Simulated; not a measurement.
Records of electronic-structure calculations.

```xyz
19
Lattice="16.162 0.000 0.000 0.000 17.610 0.000 0.000 0.000 2.728" Properties=species:S:1:pos:R:3 subject="Nb wire along [111], 19 atoms a period: bands along the axis" method="DFT PBE, plane waves, PAW; relaxation of a wire's period; PAW set soft_1 (and 1 further level or step)" program="unnamed code" settings_of_one_run="cutoff 420 eV, 1×1×28 k-mesh, Fermi-Dirac occupations, smearing width 0.05 eV, PAW set soft 1" cost="2 runs, 11 min in all on 4 threads of Intel Xeon Platinum 8259CL at 2.50GHz (Skylake/Cascade Lake), shared host (the runs of this entry)" notes="Values taken over the cell’s volume include its vacuum." cell_length_pbe="2.728 Å" ballistic_conductance_by_band_crossings_a_lower_bound_pbe="16 G₀"
Nb    3.375    8.805    0.000
Nb    5.731   12.868   -0.001
Nb    8.081    8.805    0.000
Nb   10.431   12.868   -0.001
Nb    3.514   11.436    0.833
Nb    5.734    7.454    0.937
Nb    8.081    3.545    0.832
Nb    8.081   11.508    0.936
Nb   10.428    7.454    0.937
Nb   12.648   11.436    0.833
Nb    3.514    6.174    1.895
Nb    5.734   10.157    1.791
Nb    8.081    6.103    1.792
Nb    8.081   14.065    1.896
Nb   10.428   10.157    1.791
Nb   12.648    6.174    1.895
Nb    5.731    4.742    0.001
Nb   10.431    4.742    0.001
Nb   12.787    8.805    0.000
```

[Logs are printed without paths, hosts, clocks, repeated set-up lines and the standing remarks that a program may print on its own settings, such as how far it seeks lower states.]

[Hosts, paths, dates, database ids (printed as entryN), source tags and the programs' standing remarks are cut or masked in the printed files.]
